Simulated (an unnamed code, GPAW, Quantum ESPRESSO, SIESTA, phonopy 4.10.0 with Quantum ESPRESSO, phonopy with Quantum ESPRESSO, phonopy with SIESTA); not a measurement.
# AgC (Fm-3m): bases and programs for finite displacements

Wanted: supercells of AgC (Fm-3m) of one size, with several sources of forces.

Main program and level: Quantum ESPRESSO 7.5; DFT PBE, plane waves, GBRV ultrasoft pseudopotentials (first level).

The structure was built from a prototype and need not be the compound's stable phase.

**1. The starting structure**

The structure is cubic, space group Fm-3m (No. 225). Conventional cell: a = 5.033 Å, b = 5.033 Å, c = 5.033 Å, α = 90.00°, β = 90.00°, γ = 90.00°. Nearest to Ag lie 6 C at 2.52 Å. C has 6 Ag at 2.52 Å nearest. Farther neighbours are not listed.

**2. A probe with smearing**

A cheap run with smearing and empty bands tells whether the crystal has a gap, which sets the smearing width and the k meshes later on.

This step: DFT PBE, scalar-relativistic, plane waves, PAW; PAW set soft_1 (unnamed code).

input.yaml

```yaml
crystal:
  lattice:
    - [0.0, 2.51626, 2.51626]
    - [2.51626, 0.0, 2.51626]
    - [2.51626, 2.51626, 0.0]
  atoms:
    - { symbol: Ag, position: [0.0, 0.0, 0.0] }
    - { symbol: C, position: [0.5, 0.5, 0.5] }
kpoints:
  mp_grid: { grid: [6, 6, 6] }
hamiltonian:
  xc: pbe
  pseudopotentials: { kind: paw, paw: { folder: soft_1 } }
scf:
  occupations: { method: gaussian, width: 0.1 }
output:
  forces: true
  stress: true
  eigenvalues: true
```

The run is started by

```sh
dft run input.yaml --threads 4 --pin off --max-ram 17408MiB --backend cpu --events-out ev --progress --plain --runs-dir out
```

Numbers of over 12 decimals in the logs are rounded to 6 here.

Log:

```text
Engine: dft, aarch64-unknown-linux-gnu
Pseudopotentials: kind: paw
Pseudopotential: Ag, paw, valence charge 19, recommended cutoff 420 eV (normal), soft_1/Ag.paw
Pseudopotential: C, paw, valence charge 4, recommended cutoff 420 eV (normal), soft_1/C.paw
Functional definition: PBE
  parameter kappa = 0.804
  parameter beta = 0.066725
  exchange = pbe_x(kappa = kappa, mu = beta*pi^2/3)
  correlation = pbe_c(beta = beta)
Crystal: 2 atoms, lattice volume = 31.864 Å³
Basis set: ecut = 420 eV, 609 PW (Γ), exchange–correlation on 48×48×48 points (8 copies of the dense FFT grid, shifted against one another)
Bands: 16, of which v1, the nominal top of the filled ones, is band 12 counted from 1 (11 counted from 0)
Symmetry: 48 space group operations
Space group: Fm-3m (ITA 225), of the structure as read, at distance tolerance 3.2e-5 Å
k-points: 16 of 216
Non-local potential: Ag, projectors of the file, l = 0: 3, l = 1: 2, l = 2: 2, l = 3: 1
[...]
E_aug_tail   = 0.000392  (compensation charges beyond the density's cutoff)
  E_ewald      = -2709.858585
  E_smearing   = -0.004373  (= −TS)
  E_closure    = -0.000000  (closes the sum)
  Σ components = -7836.684551   (vs F -7836.684551, Δ=0.00e0)
--- Forces (eV/Å), atoms counted from 1 ---
  atom   1  Ag    -0.00000000    -0.00000000    -0.00000000
  atom   2  C      0.00000000    -0.00000000    -0.00000000
  max |Σ_I F_I| component: 3.29e-30 eV/Å
--- Stress (GPa, compression-positive) ---
      -16.861226      -0.000000      -0.000000
       -0.000000     -16.861226      -0.000000
        0.000000       0.000000     -16.861226
  P = ⅓ Tr σ = -16.8612 GPa (-168.612 kbar)
--- Band table (eV; the first three rows and the last of 16) ---
  k-point 0: bands = [... 8 lower, 6.1118, 6.1118, 10.5503, 10.5503, 10.5503, 13.6373, 23.1822, 24.7862]
  k-point 1: bands = [... 8 lower, 6.1160, 6.1160, 9.4031, 10.9806, 10.9806, 14.8461, 21.0113, 23.3367]
  k-point 2: bands = [... 8 lower, 6.3669, 6.3669, 8.2179, 11.7831, 11.7831, 15.9336, 19.0992, 21.1295]
  k-point 15: bands = [... 8 lower, 6.6632, 7.4908, 7.9870, 8.9515, 9.5067, 15.7087, 19.6656, 19.8750]
[key lines of the parts left out:]
SCF converged after 7 iterations
Free energy (F): -7836.684551 eV
Fermi energy:    9.719925 eV
```

Run time: 1.5 s. Hardware: 4 threads of Arm Neoverse V1, shared host; peak memory 0.34 GiB; 1.5 s of CPU time.

Worked out from the results:

```
pressure          : -16.86 GPa
volume per atom   : 15.93 Å³
gap on the k-mesh : 0 eV
```

No gap opens on this mesh, so smearing is kept; the start stands at -17 GPa.

**3. Relaxing the cell, Quantum ESPRESSO PBE**

A level has its own equilibrium cell, which is sought here; levels that aren't relaxed below take the first one's cell. Plane waves with GBRV ultrasoft potentials: the basis doesn't move with the atoms and converges with the cutoff.

This step: DFT PBE, plane waves, GBRV ultrasoft pseudopotentials (Quantum ESPRESSO 7.5).

relax.py

```python
import os
import numpy as np
from ase.io import read, write
from ase.calculators.espresso import Espresso, EspressoProfile
from ase.constraints import FixSymmetry
from ase.optimize import BFGS
from ase.filters import FrechetCellFilter

def calculator(label):
    return Espresso(profile=EspressoProfile(command='mpirun -n 4 pw.x -nk 4', pseudo_dir=os.path.abspath('pseudo')), directory=label,
                    pseudopotentials={'Ag': 'Ag.upf', 'C': 'C.upf'}, kpts=(14, 14, 14),
                    input_data=dict(ecutwfc=61.0, ecutrho=366.0, occupations='smearing', smearing='fd', degauss=0.00735, conv_thr=1e-10,
                                    mixing_beta=0.7, electron_maxstep=200, tprnfor=True, tstress=True))

atoms = read('POSCAR')
atoms.set_constraint(FixSymmetry(atoms, symprec=1e-3))
atoms.calc = calculator('relax')
opt = BFGS(FrechetCellFilter(atoms), trajectory='relax.traj')
if not opt.run(fmax=0.002, steps=80):
    raise RuntimeError('relaxation not converged')
print('cell', atoms.cell.cellpar().round(4), 'volume per atom', round(atoms.get_volume() / len(atoms), 4))
```

POSCAR

```
Ag C 
 1.0000000000000000
     0.0000000000000000    2.5162599999999999    2.5162599999999999
     2.5162599999999999    0.0000000000000000    2.5162599999999999
     2.5162599999999999    2.5162599999999999    0.0000000000000000
 Ag  C  
   1   1
Direct
  0.0000000000000000  0.0000000000000000 -0.0000000000000000
  0.5000000000000000  0.5000000000000000  0.5000000000000000
```

The run is started by

```sh
python relax.py
```

Log:

```text
[clock times left out]
Step          Energy          fmax
BFGS:    0    -4173.646303        1.785255
BFGS:    1    -4173.769709        1.600845
BFGS:    2    -4173.983918        1.168621
BFGS:    3    -4174.098892        0.332609
BFGS:    4    -4174.104993        0.046673
BFGS:    5    -4174.104440        0.002051
BFGS:    6    -4174.104503        0.000046
cell [ 3.2805  3.2805  3.2805 60.     60.     60.    ] volume per atom 12.4812
```

The steps of the relaxation:

```
step  energy less that of the first step (eV)  volume (Å³)
   1                                   0.0000        31.86
   2                                  -0.1234        30.67
   3                                  -0.3376        22.72
   4                                  -0.4526        25.79
   5                                  -0.4587        25.07
   6                                  -0.4581        24.96
   7                                  -0.4582        24.96
```

```
conventional cell, symmetrised  before  after   change
                         a (Å)   5.033  4.639   -7.8 %
                         b (Å)   5.033  4.639   -7.8 %
                         c (Å)   5.033  4.639   -7.8 %
              volume (Å³/atom)   15.93  12.48  -21.7 %
```

The relaxed structure:

```
Ag C
1.0
     0.00000    2.31963    2.31963
     2.31963    0.00000    2.31963
     2.31963    2.31963    0.00000
Ag C
1 1
Cartesian
  0.0000 0.0000 0.0000
  2.3196 2.3196 2.3196
```

Worked out from the results:

```yaml
volume_per_atom: 12.48 Å³
```

The cutoff is raised for this step, since the stress converges more slowly than the forces and a low one would shrink the cell.

**4. Forces on displaced supercells, Quantum ESPRESSO PBE (own cell)**

Moving one atom of a 2×2×2 supercell by 0.02 Å and reading all forces gives a row of force constants; symmetry keeps the number of cells small.

forces.py

```python
import os
import numpy as np
from ase.io import read, write
from ase.calculators.espresso import Espresso, EspressoProfile
from glob import glob

def calculator(label):
    return Espresso(profile=EspressoProfile(command='mpirun -n 4 pw.x -nk 4', pseudo_dir=os.path.abspath('pseudo')), directory=label,
                    pseudopotentials={'Ag': 'Ag.upf', 'C': 'C.upf'}, kpts=(6, 6, 6),
                    input_data=dict(ecutwfc=45.0, ecutrho=270.0, occupations='smearing', smearing='fd', degauss=0.00735, conv_thr=1e-10,
                                    mixing_beta=0.7, electron_maxstep=200, tprnfor=True, tstress=False))

forces = []
for name in sorted(glob('POSCAR-*')):
    atoms = read(name, format='vasp')
    atoms.calc = calculator(name.replace('POSCAR', 'disp'))
    forces.append(atoms.get_forces())
    print(name, 'energy', round(atoms.get_potential_energy(), 6), 'eV  largest force', round(float(abs(forces[-1]).max()), 5), 'eV/A', flush=True)
np.save('forces.npy', np.array(forces))
```

POSCAR

```
Ag C 
 1.0000000000000000
     0.0000000000000000    2.3196300000000019    2.3196300000000010
     2.3196300000000005    0.0000000000000000    2.3196300000000010
     2.3196300000000005    2.3196300000000014    0.0000000000000000
 Ag  C  
   1   1
Direct
  0.0000000000000000  0.0000000000000000  0.0000000000000000
  0.5000000000000000  0.5000000000000001  0.5000000000000001
```

displace.py

```python
import phonopy
from phonopy.interface.calculator import read_crystal_structure, write_supercells_with_displacements

cell, info = read_crystal_structure('POSCAR', interface_mode='vasp')
ph = phonopy.Phonopy(cell, supercell_matrix=[2, 2, 2], primitive_matrix='P')
ph.generate_displacements(distance=0.02)
write_supercells_with_displacements('vasp', ph.supercell, ph.supercells_with_displacements)
ph.save('phonopy_disp.yaml')
print(len(ph.supercells_with_displacements), 'displaced supercells of', len(ph.supercell), 'atoms')
```

The run is started by

```sh
python displace.py
python forces.py
```

Log:

```text
POSCAR-001 energy -33392.599119 eV  largest force 0.07296 eV/A
POSCAR-002 energy -33392.59974 eV  largest force 0.02911 eV/A
```

The largest force components lie between 0.029 and 0.073 eV/Å. The forces are taken at 45 Ry, well under the cutoff of the relaxation, so they carry a larger basis error.

**5. From forces to phonons, Quantum ESPRESSO PBE (own cell)**

Forces over shifts give the constants, symmetry fills in the rest, and the drift of the forces is removed so that the acoustic modes vanish at Γ. Only wavevectors that fit the supercell are exact.

phonons.py

```python
import numpy as np
import phonopy

ph = phonopy.load('phonopy_disp.yaml', produce_fc=False, is_nac=False)
f = np.load('forces.npy')
ph.forces = f - f.mean(axis=1, keepdims=True)
ph.produce_force_constants()
ph.symmetrize_force_constants()
ph.run_mesh([2, 2, 2], is_gamma_center=True)
for q, w, x in zip(ph.mesh.qpoints, ph.mesh.weights, ph.mesh.frequencies):
    print('q', np.round(q, 4), 'weight', w, 'THz', np.round(x, 3))
ph.run_mesh([15, 15, 15], is_gamma_center=True)
ph.run_thermal_properties(temperatures=[100, 300], cutoff_frequency=0.05)
for t, F, S, C in zip(*ph.thermal_properties.thermal_properties):
    print(f'T {t:.0f} K  F {F:.3f} kJ/mol  S {S:.3f} J/K/mol  Cv {C:.3f} J/K/mol')
```

The run is started by

```sh
python phonons.py
```

Log:

```text
q [0. 0. 0.] weight 1 THz [-0.     0.     0.     5.319  5.319  5.319]
q [-0.5  0.   0. ] weight 4 THz [3.472 3.472 4.277 6.804 6.804 7.983]
q [-0.5 -0.5  0. ] weight 3 THz [-2.139  1.489  1.489  6.517  6.819  6.819]
T 100 K  F 4.674 kJ/mol  S 25.057 J/K/mol  Cv 32.283 J/K/mol
T 300 K  F -5.424 kJ/mol  S 70.289 J/K/mol  Cv 46.700 J/K/mol
```

Numbers from this step:

```
share of modes beyond 3i cm⁻¹ on the dense interpolated mesh       : 0.0084
lowest frequency on the path                                       : -71.36 cm⁻¹
highest optical zone-centre mode (no LO-TO term)                   : 177.4 cm⁻¹
lowest optical zone-centre mode                                    : 177.4 cm⁻¹
lowest mode on the q mesh (acoustic ones at the zone centre apart) : -71.36 cm⁻¹
```

No LO-TO term; unit eigenvectors of the mass-weighted matrix. Modes at Γ, with each element's share of the kinetic energy:

```
mode  frequency (cm⁻¹)  symmetry  Ag %  C %
   1               0.0       T1u    90   10
   2               0.0       T1u    90   10
   3               0.0       T1u    90   10
   4             177.4       T1u    10   90
   5             177.4       T1u    10   90
   6             177.4       T1u    10   90
```

Displacements in mode 5 (177.4 cm⁻¹), the largest set to 1:
```
Ag1  0.00  0.00 -0.11
C2   0.00  0.04  1.00
```

Frequencies (cm⁻¹) at each irreducible wavevector; negative means imaginary. Frequencies by wavevector:

```
q (fractions)  star  mode 1  mode 2  mode 3  mode 4  mode 5  mode 6
        0 0 0     1       0       0       0   177.4   177.4   177.4
     -0.5 0 0     4   115.8   115.8   142.7     227     227   266.3
  -0.5 -0.5 0     3  -71.36   49.65   49.65   217.4   227.4   227.4
```

Phonopy, no LO-TO term. The phonon branches at the labelled points (cm⁻¹):

```
    point  branch 1  branch 2  branch 3  branch 4  branch 5  branch 6
        Γ         0         0         0       177       177       177
  halfway        61        61       101       190       220       220
        X       -71        50        50       217       228       228
  halfway       -53        60        67       220       227       231
        U        47        81        96       225       228       238
jump to K        47        81        96       225       228       238
  halfway        75        98       117       199       225       229
        Γ         0         0         0       177       177       177
  halfway        84        84       103       203       203       225
        L       116       116       143       227       227       266
  halfway        97        98       120       225       230       251
        W        63        63       104       230       232       232
  halfway       -32        61        82       223       229       231
        X       -71        50        50       217       228       228
```

The phonon branches as a text plot (rows in cm⁻¹):

```
    259 |                                      *******
    245 |                 *****               *       ***
    231 |       *************  **           **   ****************
    217 |     **   ****** *****  *         *  ***             ***
    203 |    *  ***            ** **      ****
    189 |  ** **                 ****   ***
    175 |*****                      *****
    161 |
    147 |                                        **
    133 |                     *                **  **
    119 |                   ** **            ** **** ***
    104 |     **          ********          * **    *** *****
     90 |    *  *        ***  *  **        ***        *      *
     76 |   *    *      **  ** ** **      **           **     *
     62 |     *****    ** **     ***     **              *******
     48 |  * *     ****            **    *                  *  **
     34 | ***     *      *          *   *
     20 | *                          **
      6 |*                             *                     *
     -8 |
    -22 |
    -36 |               *
    -50 |          *                                          *
    -64 |           ****                                       **
         Γ           X  U|K            Γ         L        W     X
```

The phonon density of states has structure finer than the step of the table below, so its rows give means over 20 cm⁻¹, whole bins alone (the curve runs from -79.5 to 284 cm⁻¹). Peaks (cm⁻¹: height): Ag 103.3: 0.0520, 229.0: 0.0131; C 229.0: 0.104.

Phonopy on the run's constants, 21x21x21 mesh, Gaussian sigma 2.6 cm-1. Table of phonon density of states by wavenumber; means over each step; values in 1/cm⁻¹/cell:

```
wavenumber (cm⁻¹)       Ag        C
              -60   4.0e-4   3.3e-4
              -40   6.5e-4   4.8e-4
              -20   3.1e-4   2.0e-4
                0   1.8e-4   1.1e-4
               20  0.00106   4.4e-4
               40  0.00344   9.3e-4
               60   0.0190  0.00345
               80   0.0374  0.00539
              100   0.0450  0.00296
              120   0.0235   9.9e-4
              140  0.00370   1.0e-4
              160   3.3e-7   5.0e-7
              180   2.4e-4  0.00452
              200  0.00145   0.0159
              220  0.00828   0.0599
              240  0.00517   0.0463
              260   2.4e-4  0.00799
```

The thermal lines of the log leave the imaginary modes out and are not taken as results.

The lowest mode on the 2×2×2 mesh, acoustic ones at Γ apart, is imaginary, 71i cm⁻¹.

**6. Displaced cells, SIESTA PBE DZ**

Strictly confined atomic orbitals (DZ) keep the basis small; forces then carry an error of the basis and a ripple from the real-space grid.

This step: DFT PBE, numerical atomic orbitals (DZ), PseudoDojo norm-conserving pseudopotentials converted to PSML (SIESTA 5.4.2).

forces.py

```python
import os
import numpy as np
from ase.io import read, write
from ase.units import Rydberg
from ase.calculators.siesta import Siesta
from ase.calculators.siesta.parameters import Species
from glob import glob

def calculator(label):
    return Siesta(label='siesta', directory=label, command='mpirun -n 4 siesta < PREFIX.fdf > PREFIX.out', xc='PBE', basis_set='DZ',
                  energy_shift=0.01 * Rydberg, mesh_cutoff=800 * Rydberg, spin='non-polarized', pseudo_path=os.path.abspath('pseudo'), symlink_pseudos=True,
                  species=[Species(symbol=e, basis_set='DZ', pseudopotential=e + '.psml') for e in ['Ag', 'C']],
                  fdf_arguments={'kgrid.MonkhorstPack': ['7 0 0 0.0', '0 7 0 0.0', '0 0 7 0.0'], 'SCF.DM.Tolerance': 1e-6, 'MaxSCFIterations': 200, 'SCF.MustConverge': True,
                                 'ElectronicTemperature': '0.1 eV', 'SCF.Mixer.Weight': 0.2, 'SCF.Mixer.History': 8, 'Diag.ParallelOverK': True,
                                 'Grid.CellSampling': ['0.5 0.5 0.0', '0.5 0.0 0.5', '0.0 0.5 0.5']})

forces = []
for name in sorted(glob('POSCAR-*')):
    atoms = read(name, format='vasp')
    atoms.calc = calculator(name.replace('POSCAR', 'disp'))
    forces.append(atoms.get_forces())
    print(name, 'energy', round(atoms.get_potential_energy(), 6), 'eV  largest force', round(float(abs(forces[-1]).max()), 5), 'eV/A', flush=True)
np.save('forces.npy', np.array(forces))
```

POSCAR is that of step 4.

displace.py is that of step 4.

The run is started by

```sh
python displace.py
python forces.py
```

Log:

```text
POSCAR-001 energy -35007.487042 eV  largest force 0.12095 eV/A
POSCAR-002 energy -35007.488059 eV  largest force 0.04834 eV/A
```

Numbers from this step:

| Property | Result |
| --- | --- |
| net force left over, by displaced cell | 6.00e-5, 6.00e-5 eV/Å |

The largest force components lie between 0.048 and 0.12 eV/Å.

[end of part 1 of 2]

[Host names and launcher messages were left out of these logs when they were recorded.]

[Logs are printed without paths, hosts, clocks, repeated set-up lines and the standing remarks that a program may print on its own settings, such as how far it seeks lower states.]

[Hosts, paths, dates, database ids (printed as entryN), source tags and the programs' standing remarks are cut or masked in the printed files.]
